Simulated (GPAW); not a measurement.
# Screening of a field by 1T-TiSSe monolayer, part 2 of 2

Aim: the dipole that a field along the normal induces in 1T-TiSSe monolayer.

GPAW 26.7.0; GPAW, PAW setups; layer in a repeated cell with vacuum, relaxation of atoms and in-plane cell (the session's first sound run).

So far. Step 5 (Field on): The dipole is now -0.0334 e Å, against -0.0042 in the run without a field.

## Step 8: In a field

Level of this step: GPAW, PAW setups; slab in vacuum (GPAW).

Contents of run.py:

```python
import json
import numpy as np
from ase import Atoms
from gpaw import GPAW, PW
from gpaw.external import ConstantElectricField

slab = Atoms(
    ['Se', 'Ti', 'S'],
    positions=[
        [1.73540, 1.00194, 8.00000],
        [0.00000, 0.00000, 9.62995],
        [-0.00000, 2.00386, 10.97427]],
    cell=[[3.47079, -0.0, 0.0], [-1.7354, 3.0058, 0.0], [0.0, 0.0, 18.9743]],
    pbc=[True, True, False])

slab.calc = GPAW(mode=PW(400), xc='PBE', kpts={'size': (9, 9, 1), 'gamma': True},
                 occupations={'name': 'fermi-dirac', 'width': 0.05}, nbands='160%',
                 convergence={'density': 1e-05}, maxiter=200,
                 poissonsolver={'dipolelayer': 'xy'},
                 external=ConstantElectricField(0.1, [0, 0, 1]),
                 symmetry={'tolerance': 1e-3}, txt='slab.txt')
result = {}
energy = slab.get_potential_energy()
fermi = slab.calc.get_fermi_level()
v = slab.calc.get_electrostatic_potential().mean((0, 1)) - fermi
n = slab.calc.get_pseudo_density().mean((0, 1))
L = slab.cell[2, 2]
z = np.arange(len(v)) * L / len(v)
low, high = slab.positions[:, 2].min(), slab.positions[:, 2].max()
below, above = np.interp([low - 5.8, high + 5.8], z, v)
slopes = [np.interp(x, z, np.gradient(v, z)) for x in (low - 5.8, high + 5.8)]
eps = np.array([[slab.calc.get_eigenvalues(k, s) for k in range(len(slab.calc.get_ibz_k_points()))]
                for s in range(slab.calc.get_number_of_spins())]) - fermi
top, bottom = eps[eps < 0].max(), eps[eps > 0].min()
dipole = slab.get_dipole_moment()[2]
print(f'energy {energy:.4f} eV, Fermi level {fermi:.4f} eV, dipole {dipole:.5f} e A')
print(f'potential 5.8 A off the faces, from the Fermi level: lower {below:.4f} eV, upper {above:.4f} eV')
print(f'slope of the potential there: lower {slopes[0]:.5f}, upper {slopes[1]:.5f} eV/A')
print(f'nearest levels on the mesh: {top:.4f} and {bottom:.4f} eV')
print('magnetic moment', round(slab.get_magnetic_moment(), 3))
result.update(energy=energy, fermi=fermi, dipole=dipole, below=below, above=above, slopes=slopes, edges=[top, bottom],
              z=z.tolist(), v=v.tolist(), n=n.tolist(), positions=slab.positions.tolist(),
              forces=slab.get_forces(apply_constraint=False).tolist(), moments=slab.get_magnetic_moments().tolist())
json.dump(result, open('result.json', 'w'))
```

On the command line:

```
$ OMP_NUM_THREADS=1 OPENBLAS_NUM_THREADS=1 python run.py
```

What it wrote:

```text
energy -17.8276 eV, Fermi level -1.8664 eV, dipole 0.02481 e A
potential 5.8 A off the faces, from the Fermi level: lower 5.6815 eV, upper 5.2508 eV
slope of the potential there: lower -0.00001, upper 0.00004 eV/A
nearest levels on the mesh: -0.3131 and 0.0428 eV
magnetic moment 0.0
```

Elapsed: 61 s, on 1 thread of Arm Neoverse V2, shared host; peak memory 0.26 GiB.

Table of electrostatic potential energy of an electron (without an applied field's), less the Fermi level, planar mean by z:

z (Å), electrostatic potential energy of an electron (without an applied field's), less the Fermi level, planar mean (eV) and a bar from the least value:
```
        0        5.5 ##############################
        1        5.7 ##############################
        2        5.7 ##############################
        3        5.7 ##############################
        4        5.7 ##############################
        5        5.7 ##############################
        6        5.6 ##############################
        7        3.2 ###########################
        8      -17.6 
        9       -4.9 ################
       10       -9.7 ##########
       11      -15.4 ###
       12        3.6 ###########################
       13        5.2 #############################
       14        5.2 #############################
       15        5.3 #############################
       16        5.3 #############################
       17        5.3 #############################
       18        5.3 #############################
```

The dipole is now 0.0248 e Å, against -0.0042 in the run without a field.

## Step 9: Field on

Edit run.py of step 8 so:

```diff
@@ -19,3 +19,3 @@
                  poissonsolver={'dipolelayer': 'xy'},
-                 external=ConstantElectricField(0.1, [0, 0, 1]),
+                 external=ConstantElectricField(0.2, [0, 0, 1]),
                  symmetry={'tolerance': 1e-3}, txt='slab.txt')
```

What it wrote:

```text
energy -17.8316 eV, Fermi level -1.8702 eV, dipole 0.05393 e A
potential 5.8 A off the faces, from the Fermi level: lower 5.9405 eV, upper 5.0047 eV
slope of the potential there: lower -0.00003, upper 0.00003 eV/A
nearest levels on the mesh: -0.3166 and 0.0428 eV
magnetic moment 0.0
```

Wall time 61 s (1 thread); peak memory 0.26 GiB.

The dipole is now 0.0539 e Å, against -0.0042 in the run without a field.

## Step 10: Field on

Edit run.py of step 9 so:

```diff
@@ -19,3 +19,3 @@
                  poissonsolver={'dipolelayer': 'xy'},
-                 external=ConstantElectricField(0.2, [0, 0, 1]),
+                 external=ConstantElectricField(0.3, [0, 0, 1]),
                  symmetry={'tolerance': 1e-3}, txt='slab.txt')
```

What it wrote:

```text
energy -17.8384 eV, Fermi level -1.8748 eV, dipole 0.08308 e A
potential 5.8 A off the faces, from the Fermi level: lower 6.2010 eV, upper 4.7594 eV
slope of the potential there: lower -0.00004, upper 0.00003 eV/A
nearest levels on the mesh: -0.3202 and 0.0429 eV
magnetic moment 0.0
```

It took 61 s on 1 thread; peak memory 0.26 GiB.

The dipole is now 0.0831 e Å, against -0.0042 in the run without a field.

## Step 11: The series

The members are put on one axis.

This step: induced dipole against applied field (GPAW 26.7.0).

Dipole along the normal against field:

```csv
field (V/Å),dipole along the normal (e·Å)
-0.200,-0.0625
-0.100,-0.0334
-0.050,-0.0188
0.000,-0.00417
0.050,0.0103
0.100,0.0248
0.200,0.0539
0.300,0.0831
```

## Step 12: What came out

```json
{"work function, upper and lower face": "5.498 and 5.424 eV", "dipole along the normal": "-0.00417 e Å", "induced dipole per field": "0.291 e Å per V/Å", "out-of-plane polarisability per area, α/(ε0 A)": "5.05 Å"}
```

What this shows: The field induces 0.291 e Å per V/Å, a polarisable thickness α/(ε0 A) of 5.05 Å beside 2.97 Å between the outermost nuclei. A perfect conductor would give the distance between its two image planes; a dielectric of thickness t gives t(1 - 1/ε). The two faces differ by 0.074 eV, the step that the slab's dipole makes (e p/(ε0 A) gives 0.072 eV), so the dipole layer is needed. The induced dipole is linear in the field over this range. A level lies at the Fermi level, so the layer came out without a gap at this level of theory, however far the next level lies. The runs had no spin polarisation, so a magnetic state, which thin layers of d-metal atoms can have, wasn't tested. The layer's cell and atoms come from the relaxation; spin-orbit coupling and temperature are left out.

[Logs are printed without paths, hosts, clocks, repeated set-up lines and the standing remarks that a program may print on its own settings, such as how far it seeks lower states.]

[Hosts, paths, dates, database ids (printed as entryN), source tags and the programs' standing remarks are cut or masked in the printed files.]
